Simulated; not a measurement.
## Pt wire along [110], 8 atoms a period: bands by functional and under strain

Wanted: the relaxed geometry and the bands of the Pt wire along [110], 8 atoms a period.

Program: an electronic-structure code. Level of theory: DFT PBE, plane waves, PAW; relaxation of a wire's period, in the first sound run; inputs show where later runs differ. Results are calculated unless marked as measured.

### 1. Starting point

The cell holds 8 atoms: 8 Pt. Cell: a = 10.770 Å, b = 12.414 Å, c = 2.807 Å, α = 90.0°, β = 90.0°, γ = 90.0°. Vacuum lies along a and b. The structure's axis is c.

### 2. Relaxation of atoms and period

Band widths follow the bond lengths, so the wire is relaxed first. The atoms and the third cell vector are free; the box across stays fixed as vacuum. Moments are seeded so that a magnetic state can form if it lies lower. A Fermi-Dirac smearing is set since the result may be a metal. The pressure printed is a third of the stress's trace over the whole box, vacuum included; only the stress along the axis is relaxed.

The input, input.yaml:

```yaml
crystal:
  lattice:
    - [10.77, 0.0, 0.0]
    - [0.0, 12.414, 0.0]
    - [0.0, 0.0, 2.8072139213]
  atoms:
    - { symbol: Pt, position: [0.315691736, 0.72615014, 0.0], spin: 0.48 }
    - { symbol: Pt, position: [0.315691736, 0.500017232, 0.0], spin: 0.48 }
    - { symbol: Pt, position: [0.684308264, 0.72615014, 0.0], spin: 0.48 }
    - { symbol: Pt, position: [0.684308264, 0.500017232, 0.0], spin: 0.48 }
    - { symbol: Pt, position: [0.5, 0.386950778, 0.5], spin: 0.48 }
    - { symbol: Pt, position: [0.5, 0.613083686, 0.5], spin: 0.48 }
    - { symbol: Pt, position: [0.315691736, 0.273884324, 0.0], spin: 0.48 }
    - { symbol: Pt, position: [0.684308264, 0.273884324, 0.0], spin: 0.48 }
magnetization:
  spin_polarized: true
kpoints:
  mp_grid: { grid: [1, 1, 29] }
scf:
  occupations: { method: fermi_dirac, width: 0.05 }
hamiltonian:
  xc: pbe
relax:
  cell: { fix: [a, b, alpha, beta, gamma] }
  max_steps: 60
```

On the command line:

```sh
$ dft run input.yaml --threads 8 --pin off --max-ram 16384MiB --backend cpu --events-out ev --progress --plain --runs-dir out
```

Numbers of over 12 decimals in the logs are rounded to 6 here.

The log of the run:

```text
Engine: dft, x86_64-unknown-linux-gnu
Pseudopotentials: kind: paw
Pseudopotential: Pt, paw, valence charge 18, recommended cutoff 420 eV (normal), Pt.paw
Functional definition: PBE
  parameter kappa = 0.804
  parameter beta = 0.066725
  exchange = pbe_x(kappa = kappa, mu = beta*pi^2/3)
  correlation = pbe_c(beta = beta)
Crystal: 8 atoms, lattice volume = 375.321 Å³
Basis set: ecut = 420 eV, 7351 PW (Γ), exchange–correlation on 144×180×40 points (8 copies of the dense FFT grid, shifted against one another)
Bands: 89, of which v1, the nominal top of the filled ones, is band 72 counted from 1 (71 counted from 0)
Symmetry: 8 space group operations
Space group: Pmmm (ITA 47), of the structure as read, at distance tolerance 7.2e-5 Å
Magnetic group: BNS 47.249 (UNI 347), of the structure as read, at distance tolerance 7.2e-5 Å
k-points: 15 of 29
Non-local potential: Pt, projectors of the file, l = 0: 3, l = 1: 2, l = 2: 2, l = 3: 1
PAW form: soft (Blöchl's): semilocal exchange-correlation on the pseudo side does not see the compensation charge
PAW one-centre angular grid: Pt, 590 points (default); XC on 64 Gauss nodes
Initial density: superposition of atomic densities (neutral atoms: chi_scale 0, normalization atom)
Starting moments: Σ|m| = 3.84 μB on 8 of 8 sites
Initial wavefunctions: pseudopotential atomic-orbital guess
Functional: x = pbe(κ = 0.804, μ = 0.219515), c = pbe(β = 0.066725)
SCF iter   1: F=—  HF=-100175.289103 eV  |F-HF|=—  |Δ(HF+E_count)|=         —  Δρ=2.17e-2 (↑1.91e-2 ↓2.17e-2)  dr2=6.43e0  dr2_m=5.35e-2  M=3.123 μB ∫|m|=3.149 μB  β_m=0.30  ethr=3.10e-3  ⟨swp⟩=6.2  Hψ=9766  notcnv=0  defer=18
Mixer restart at iter 1: flushing history
preconditioner: auto → LDOS  [metal: Δε(μ)=0.002 eV  Ē_g=6.302 eV  σ=0.050 eV  W_gap=0.01  n_scr=64 (ndim 8)  ℏωp=17.1 eV  f_vac=0.516  D(μ)=16.42/eV (n_scr^D=148)]
spin=Collinear: LDOS preconditioning applied to the charge; magnetization (m = ρ↑ − ρ↓) channel mixes plain (no charge-response kernel on spin).
SCF iter   2: F=—  HF=-100174.360809 eV  |F-HF|=—  |Δ(HF+E_count)|=   9.28e-1  Δρ=1.23e-2 (↑1.05e-2 ↓1.23e-2)  dr2=1.43e0  dr2_m=2.80e-2  M=3.075 μB ∫|m|=3.115 μB  β_m=0.42  ethr=3.10e-3  ⟨swp⟩=2.0  Hψ=4546  notcnv=0  defer=194
SCF iter   3: F=—  HF=-100174.643278 eV  |F-HF|=—  |Δ(HF+E_count)|=   2.82e-1  Δρ=4.43e-3 (↑3.87e-3 ↓4.43e-3)  dr2=9.49e-2  dr2_m=7.06e-3  M=2.942 μB ∫|m|=3.019 μB  β_m=0.58  ethr=9.95e-4  ⟨swp⟩=2.0  Hψ=4157  notcnv=0  defer=194
SCF iter   4: F=—  HF=-100174.790750 eV  |F-HF|=—  |Δ(HF+E_count)|=         —  Δρ=4.18e-3 (↑4.18e-3 ↓3.67e-3)  dr2=1.01e-2  dr2_m=4.82e-2  M=2.032 μB ∫|m|=2.143 μB  β_m=0.58  ethr=6.59e-5  ⟨swp⟩=2.0  Hψ=4409  notcnv=0  defer=192
SCF iter   5: F=—  HF=-100174.796415 eV  |F-HF|=—  |Δ(HF+E_count)|=   5.67e-3  Δρ=2.49e-3 (↑2.49e-3 ↓2.49e-3)  dr2=1.05e-3  dr2_m=2.07e-2  M=1.810 μB ∫|m|=1.914 μB  β_m=0.79  ethr=7.03e-6  ⟨swp⟩=2.2  Hψ=4364  notcnv=0  defer=190
SCF iter   6: F=—  HF=-100174.798687 eV  |F-HF|=—  |Δ(HF+E_count)|=   2.27e-3  Δρ=8.92e-4 (↑8.00e-4 ↓8.92e-4)  dr2=4.18e-3  dr2_m=2.13e-3  M=1.336 μB ∫|m|=1.408 μB  β_m=0.70  ethr=7.29e-7  ⟨swp⟩=3.0  Hψ=6037  notcnv=0  defer=190
SCF iter   7: F=—  HF=-100174.798249 eV  |F-HF|=—  |Δ(HF+E_count)|=   4.38e-4  Δρ=5.37e-4 (↑5.07e-4 ↓5.37e-4)  dr2=3.02e-4  dr2_m=9.10e-4  M=1.196 μB ∫|m|=1.258 μB  β_m=0.85  ethr=7.29e-7  ⟨swp⟩=2.5  Hψ=5287  notcnv=0  defer=190
SCF iter   8: F=—  HF=-100174.799090 eV  |F-HF|=—  |Δ(HF+E_count)|=   8.40e-4  Δρ=2.83e-4 (↑2.83e-4 ↓2.60e-4)  dr2=1.67e-4  dr2_m=2.29e-4  M=0.937 μB ∫|m|=0.980 μB  β_m=0.93  ethr=2.10e-7  ⟨swp⟩=3.0  Hψ=5647  notcnv=0  defer=190
SCF iter   9: F=—  HF=-100174.799540 eV  |F-HF|=—  |Δ(HF+E_count)|=   4.50e-4  Δρ=1.64e-4 (↑1.58e-4 ↓1.64e-4)  dr2=3.05e-4  dr2_m=6.23e-5  M=0.663 μB ∫|m|=0.690 μB  β_m=0.84  ethr=1.16e-7  ⟨swp⟩=3.0  Hψ=6093  notcnv=0  defer=190
SCF iter  10: F=—  HF=-100174.799554 eV  |F-HF|=—  |Δ(HF+E_count)|=   1.37e-5  Δρ=1.03e-4 (↑1.03e-4 ↓1.00e-4)  dr2=5.18e-5  dr2_m=3.16e-5  M=0.544 μB ∫|m|=0.565 μB  β_m=0.87  ethr=1.16e-7  ⟨swp⟩=2.6  Hψ=4829  notcnv=0  defer=190
SCF iter  11: F=—  HF=-100174.799468 eV  |F-HF|=—  |Δ(HF+E_count)|=   8.59e-5  Δρ=6.33e-5 (↑6.33e-5 ↓6.20e-5)  dr2=6.22e-6  dr2_m=1.20e-5  M=0.425 μB ∫|m|=0.442 μB  β_m=0.94  ethr=3.60e-8  ⟨swp⟩=3.0  Hψ=5308  notcnv=0  defer=190
SCF iter  12: F=—  HF=-100174.799486 eV  |F-HF|=—  |Δ(HF+E_count)|=   1.77e-5  Δρ=3.74e-5 (↑3.23e-5 ↓3.74e-5)  dr2=1.58e-6  dr2_m=3.73e-6  M=0.292 μB ∫|m|=0.304 μB  β_m=0.97  ethr=4.32e-9  ⟨swp⟩=3.0  Hψ=6141  notcnv=0  defer=190
SCF iter  13: F=—  HF=-100174.799490 eV  |F-HF|=—  |Δ(HF+E_count)|=   4.13e-6  Δρ=2.32e-5 (↑2.32e-5 ↓1.80e-5)  dr2=8.09e-7  dr2_m=1.24e-6  M=0.219 μB ∫|m|=0.228 μB  β_m=0.98  ethr=1.10e-9  ⟨swp⟩=3.0  Hψ=6141  notcnv=0  defer=190
SCF iter  14: F=—  HF=-100174.799491 eV  |F-HF|=—  |Δ(HF+E_count)|=   1.71e-6  Δρ=1.15e-5 (↑6.80e-6 ↓1.15e-5)  dr2=3.68e-7  dr2_m=2.05e-7  M=0.147 μB ∫|m|=0.153 μB  β_m=0.93  ethr=5.62e-10  ⟨swp⟩=4.5  Hψ=8221  notcnv=0  defer=190
SCF iter  15: F=—  HF=-100174.799492 eV  |F-HF|=—  |Δ(HF+E_count)|=   4.08e-7  Δρ=4.20e-6 (↑4.20e-6 ↓2.96e-6)  dr2=6.65e-8  dr2_m=2.99e-8  M=0.110 μB ∫|m|=0.115 μB  β_m=0.89  ethr=2.55e-10  ⟨swp⟩=3.2  Hψ=6142  notcnv=0  defer=190
SCF iter  16: F=—  HF=-100174.799492 eV  |F-HF|=—  |Δ(HF+E_count)|=   1.33e-7  Δρ=2.01e-6 (↑1.74e-6 ↓2.01e-6)  dr2=2.02e-8  dr2_m=9.28e-9  M=0.094 μB ∫|m|=0.098 μB  β_m=0.85  ethr=4.62e-11  ⟨swp⟩=3.1  Hψ=6146  notcnv=0  defer=190
SCF iter  17: F=—  HF=-100174.799492 eV  |F-HF|=—  |Δ(HF+E_count)|=   8.44e-8  Δρ=1.08e-6 (↑1.08e-6 ↓1.02e-6)  dr2=3.17e-9  dr2_m=3.38e-9  M=0.082 μB ∫|m|=0.085 μB  β_m=0.93  ethr=1.40e-11  ⟨swp⟩=4.8  Hψ=8393  notcnv=0  defer=190
SCF iter  18: F=—  HF=-100174.799492 eV  |F-HF|=—  |Δ(HF+E_count)|=   5.78e-8  Δρ=1.00e-6 (↑1.00e-6 ↓8.39e-7)  dr2=2.49e-9  dr2_m=2.51e-9  M=0.072 μB ∫|m|=0.075 μB  β_m=0.90  ethr=2.20e-12  ⟨swp⟩=4.0  Hψ=8362  notcnv=0  defer=190
SCF iter  19: F=—  HF=-100174.799492 eV  |F-HF|=—  |Δ(HF+E_count)|=   6.96e-8  Δρ=8.23e-7 (↑7.95e-7 ↓8.23e-7)  dr2=1.44e-9  dr2_m=1.99e-9  M=0.057 μB ∫|m|=0.059 μB  β_m=0.74  ethr=1.73e-12  ⟨swp⟩=4.3  Hψ=8427  notcnv=0  defer=190
SCF iter  20: F=—  HF=-100174.799492 eV  |F-HF|=—  |Δ(HF+E_count)|=   4.99e-8  Δρ=5.38e-7 (↑5.38e-7 ↓4.60e-7)  dr2=1.26e-9  dr2_m=5.81e-10  M=0.042 μB ∫|m|=0.043 μB  β_m=0.51  ethr=1.00e-12  ⟨swp⟩=5.0  Hψ=9124  notcnv=0  defer=190
[...]
relax step   7: F+E_penalty+E_count = -100176.47273514 eV  Δ(F+E_penalty+E_count) = -1.428e-4 eV  max|allowed force component| = 2.512e-3 eV/Å  Δτ_max = 0.0023 Å  P = -0.003 GPa  Ω = 352.098 Å³  energy of the carried Pulay correction = +3.356e-3 eV  fix = [a, b, alpha, beta, gamma]  reactions: a +0.011, b -0.011 GPa  (8 SCF iters, dr2 threshold 3.72e-8 eV, accepted)
Basis set: ecut = 420 eV, 6951 PW (Γ), exchange–correlation on 144×180×36 points (8 copies of the dense FFT grid, shifted against one another)
Initial wavefunctions: pseudopotential atomic-orbital guess (no wavefunctions were taken with the density)
iter 1 solved again at ethr=1.00e-6 eV; its pass at ethr=3.10e-3 eV (dr2=1.44e-3 eV) is discarded
SCF iter   1: F=—  HF=-100176.467032 eV  |F-HF|=—  |Δ(HF+E_count)|=         —  Δρ=7.95e-5 (↑7.95e-5 ↓7.95e-5)  dr2=2.51e-5  dr2_m=1.16e-10  M=-0.000 μB ∫|m|=0.000 μB  β_m=0.65  ethr=1.00e-6  ⟨swp⟩=4.0  Hψ=18676  notcnv=0
preconditioner: auto → LDOS  [metal: Δε(μ)=0.007 eV  Ē_g=6.834 eV  σ=0.050 eV  W_gap=0.04  n_scr=30 (ndim 8)  ℏωp=17.7 eV  f_vac=0.529  D(μ)=15.98/eV (n_scr^D=140)]
spin=Collinear: LDOS preconditioning applied to the charge; magnetization (m = ρ↑ − ρ↓) channel mixes plain (no charge-response kernel on spin).
SCF iter   2: F=—  HF=-100176.467819 eV  |F-HF|=—  |Δ(HF+E_count)|=   7.87e-4  Δρ=2.60e-5 (↑2.60e-5 ↓2.60e-5)  dr2=2.66e-6  dr2_m=1.21e-10  M=-0.000 μB ∫|m|=0.000 μB  β_m=0.52  ethr=1.74e-8  ⟨swp⟩=2.0  Hψ=4804  notcnv=0
SCF iter   3: F=—  HF=-100176.467822 eV  |F-HF|=—  |Δ(HF+E_count)|=   3.00e-6  Δρ=1.02e-5 (↑1.02e-5 ↓1.02e-5)  dr2=4.70e-7  dr2_m=7.79e-11  M=-0.000 μB ∫|m|=0.000 μB  β_m=0.57  ethr=1.85e-9  ⟨swp⟩=2.0  Hψ=3872  notcnv=0
SCF iter   4: F=—  HF=-100176.467823 eV  |F-HF|=—  |Δ(HF+E_count)|=   6.00e-7  Δρ=2.29e-6 (↑2.29e-6 ↓2.26e-6)  dr2=1.01e-7  dr2_m=4.18e-11  M=-0.000 μB ∫|m|=0.000 μB  β_m=0.62  ethr=3.26e-10  ⟨swp⟩=2.0  Hψ=3912  notcnv=0
SCF iter   5: F=—  HF=-100176.467823 eV  |F-HF|=—  |Δ(HF+E_count)|=   2.61e-8  Δρ=1.15e-6 (↑1.15e-6 ↓1.08e-6)  dr2=1.96e-8  dr2_m=2.39e-11  M=-0.000 μB ∫|m|=0.000 μB  β_m=0.67  ethr=7.04e-11  ⟨swp⟩=2.0  Hψ=3912  notcnv=0
SCF iter   6: F=—  HF=-100176.467823 eV  |F-HF|=—  |Δ(HF+E_count)|=   7.51e-9  Δρ=4.06e-7 (↑4.06e-7 ↓3.43e-7)  dr2=2.88e-9  dr2_m=1.46e-11  M=-0.000 μB ∫|m|=0.000 μB  β_m=0.64  ethr=1.36e-11  ⟨swp⟩=2.1  Hψ=3918  notcnv=0
SCF iter   7: F=—  HF=-100176.467823 eV  |F-HF|=—  |Δ(HF+E_count)|=   7.07e-9  Δρ=1.16e-7 (↑1.16e-7 ↓1.00e-7)  dr2=3.03e-10  dr2_m=7.18e-12  M=-0.000 μB ∫|m|=0.000 μB  β_m=0.66  ethr=2.00e-12  ⟨swp⟩=2.1  Hψ=3901  notcnv=0
SCF iter   8: F=—  HF=-100176.467823 eV  |F-HF|=—  |Δ(HF+E_count)|=  1.02e-10  Δρ=6.14e-8 (↑5.19e-8 ↓6.14e-8)  dr2=2.62e-11  dr2_m=3.06e-12  M=-0.000 μB ∫|m|=0.000 μB  β_m=0.72  ethr=1.00e-12  ⟨swp⟩=2.0  Hψ=3565  notcnv=0
SCF iter   9: F=-100176.467823 eV  HF=-100176.467823 eV  |F-HF|=4.37e-11  |Δ(HF+E_count)|=  4.37e-11  Δρ=1.85e-8 (↑1.59e-8 ↓1.85e-8)  dr2=3.45e-12  dr2_m=2.94e-13  M=-0.000 μB ∫|m|=0.000 μB  ethr=1.00e-12  ⟨swp⟩=3.0  Hψ=8659  notcnv=0
the starting moments were not kept: the SCF closed with an absolute magnetisation of 9.6e-6 μB, where they sum to 3.84 μB in size (8 sites). That is at most 0.1 of that sum. Measured as dr2_m measures the in/out step, that magnetisation stands 5.6e-12 eV from none, at or under the dr2_threshold of 8.0e-11 eV: it is no larger than a step whose dr2_m would equal this threshold.
SCF 8 converged in 9 iterations: F = -100176.467823 eV  dr2 = 3.45e-12
relax step   8: F+E_penalty+E_count = -100176.46782275 eV  Δ(F+E_penalty+E_count) = +4.912e-3 eV  max|allowed force component| = 2.352e-3 eV/Å  Δτ_max = 0.0000 Å  P = +0.006 GPa  Ω = 352.098 Å³  fix = [a, b, alpha, beta, gamma]  reactions: a +0.016, b -0.005 GPa  stress off target by 8.14e-3 GPa on what of the cell is left free  SCF on the basis re-selected at this cell (its energy is not comparable with the rows above)  (9 SCF iters)
basis re-selected at this cell: Δ(F+E_penalty+E_count) = +4.912e-3 eV, ΔP = +0.009 GPa vs the last step (what re-selecting the basis moved, of the pressure what is left beyond the Pulay correction that the steps carried, after the strain that the cell walked since its last selection, with what the two solves' SCF thresholds leave and, on support functions, any second-order correction that the steps lacked; it is no measure of the basis error at this ecutwfc). The dense FFT grid was sized anew with the basis: this SCF ran on 72×90×18 points, the steps before it on 72×90×20, so part of this shift can come from that change (see relax.cell in the input reference). [rest of the remark cut]
SCF converged after 9 iterations
Magnetization: -0.0000 μB (72.0000 up, 72.0000 down)
Absolute magnetization: 0.0000 μB (∫|ρ↑−ρ↓|, with the PAW one-centre terms)
Spin contamination: 0.0000 ħ² per cell (⟨S²⟩ above its minimum at these occupations)
Per-site moments (μB) at R_I (Å): [(-8.509917947375297e-7, 1.066373), (-1.2409165396951271e-6, 1.066373), (-8.509917945464338e-7, 1.066373), (-1.2409165399173312e-6, 1.066373), (-1.1737252430489361e-6, 1.086327), (-1.1737252426450257e-6, 1.086327), (-8.509917945017448e-7, 1.066373), (-8.509917944851947e-7, 1.066373)]
Free energy (F): -100176.467823 eV
Harris-Foulkes:  -100176.467823 eV  (|F-HF|=4.37e-11)
Internal energy: -100176.341336 eV  (E = F + TS)
E sigma→0 (E₀):  -100176.404579 eV
Entropy (-TS):   -0.126487 eV (-15.811 meV/atom)
Fermi energy:    4.513159 eV
--- Per-component energies (eV) ---
  E_band       = -3651.448007
  E_kinetic    = 5097.908457
  E_local      = -63847.470962  (includes V_loc(G=0)·N_el)
  E_nonlocal   = 1605.804721
  E_hartree    = 29108.610020
  E_xc         = -2084.887509
  E_vxc        = -2409.043775  (∫ρ·V_xc dr)
  E_paw        = -75635.968701  (= ΣΔE_a)
  E_vpaw       = -2315.868005  (= ΣTr[D̂ρ^β])
  E_aug_tail   = 0.001593  (compensation charges beyond the density's cutoff)
  E_ewald      = 5579.661045
  E_smearing   = -0.126487  (= −TS)
  E_closure    = -0.000000  (closes the sum)
  Σ components = -100176.467823   (vs F -100176.467823, Δ=0.00e0)
--- Forces (eV/Å), atoms counted from 1 ---
  atom   1  Pt    -0.00003235     0.00123269     0.00000000
  atom   2  Pt    -0.00167879     0.00000000     0.00000000
  atom   3  Pt     0.00003235     0.00123269    -0.00000000
  atom   4  Pt     0.00167879    -0.00000000    -0.00000000
  atom   5  Pt    -0.00000000    -0.00235164    -0.00000000
  atom   6  Pt     0.00000000     0.00235164     0.00000000
  atom   7  Pt    -0.00003235    -0.00123269     0.00000000
  atom   8  Pt     0.00003235    -0.00123269    -0.00000000
  max |Σ_I F_I| component: 2.17e-19 eV/Å
--- Stress (GPa, compression-positive) ---
        0.015936      -0.000000      -0.000000
       -0.000000      -0.004838       0.000000
       -0.000000       0.000000       0.008143
  P = ⅓ Tr σ = 0.0064 GPa (0.064 kbar)
--- Relaxed structure (7 steps of the walk, 7 accepted, 1 SCFs on fresh bases) ---
  F+E_penalty+E_count = -100176.46782275 eV   max|allowed force component| = 2.352e-3 eV/Å   (the final SCF, on the basis selected at the relaxed cell)
  cell:  # Å, volume = 352.0983 Å³
    - [10.77, 0, 0]
    - [0, 12.414, 0]
    - [0, 0, 2.633519]
  atoms:
    - { symbol: Pt, position: [0.299199, 0.706793, 0] }
    - { symbol: Pt, position: [0.327661, 0.500017232, 0] }
    - { symbol: Pt, position: [0.700801, 0.706793, 0] }
    - { symbol: Pt, position: [0.672339, 0.500017232, 0] }
    - { symbol: Pt, position: [0.5, 0.368441, 0.5] }
    - { symbol: Pt, position: [0.5, 0.631594, 0.5] }
    - { symbol: Pt, position: [0.299199, 0.293242, 0] }
    - { symbol: Pt, position: [0.700801, 0.293242, 0] }
```

It took 78 s on 8 threads of AMD EPYC 7B13 (Zen 3), shared host; peak memory 1.9 GiB.

Relaxation path:

```csv
step,energy less that of the first step (eV),largest force component (eV/Å),pressure (GPa),volume (Å³)
1,0.0000,1.6377,-6.07,375.32
2,-1.3340,0.9034,1.50,357.88
3,-1.6494,0.2208,-0.71,353.53
4,-1.6677,0.0426,0.24,350.54
5,-1.6720,0.0379,-0.05,351.81
6,-1.6731,0.0244,0.02,351.94
7,-1.6732,0.0025,0.00,352.10
8*,-1.6683,0.0024,0.01,352.10
```

Relaxation steps marked * repeat the geometry before them on a plane-wave basis chosen anew for their cell, so energy and pressure can jump there.

Forces are held to the 8 operations that the run works with; a distortion that breaks them can't arise in this run.

```csv
cell as run,before,after,change
c (Å),2.807,2.634,-6.2 %
```

The atoms that moved most (Å, along periodic axes as changes of fractional coordinates times the final cell, across vacuum about the mean position):

```csv
atom,dx,dy,dz,length
Pt1,-0.178,-0.240,0.000,0.299
Pt8,0.178,0.240,0.000,0.299
Pt7,-0.178,0.240,0.000,0.299
Pt3,0.178,-0.240,0.000,0.299
Pt5,0.000,-0.230,0.000,0.230
Pt6,0.000,0.230,0.000,0.230
Pt2,0.129,0.000,0.000,0.129
Pt4,-0.129,0.000,0.000,0.129
```

Final coordinates:

```cif
data_structure
_symmetry_space_group_name_H-M 'P 1'
_symmetry_Int_Tables_number 1
_cell_length_a 10.7700
_cell_length_b 12.4140
_cell_length_c 2.6335
_cell_angle_alpha 90.000
_cell_angle_beta 90.000
_cell_angle_gamma 90.000
_cell_volume 352.10
loop_
_atom_site_label
_atom_site_type_symbol
_atom_site_fract_x
_atom_site_fract_y
_atom_site_fract_z
_atom_site_occupancy
Pt1 Pt 0.29920 0.70679 0.00000 1
Pt2 Pt 0.32766 0.50002 0.00000 1
Pt3 Pt 0.70080 0.70679 0.00000 1
Pt4 Pt 0.67234 0.50002 0.00000 1
Pt5 Pt 0.50000 0.36844 0.50000 1
Pt6 Pt 0.50000 0.63159 0.50000 1
Pt7 Pt 0.29920 0.29324 0.00000 1
Pt8 Pt 0.70080 0.29324 0.00000 1
```

This step gave:

* energy at zero smearing: -100176.4046 eV
* cell length along the wire: 2.634 Å

The cell's length comes to 2.634 Å with no moment.

(Part 1 of 4 ends here.)

[Logs are printed without paths, hosts, clocks, repeated set-up lines and the standing remarks that a program may print on its own settings, such as how far it seeks lower states.]

[Hosts, paths, dates, database ids (printed as entryN), source tags and the programs' standing remarks are cut or masked in the printed files.]
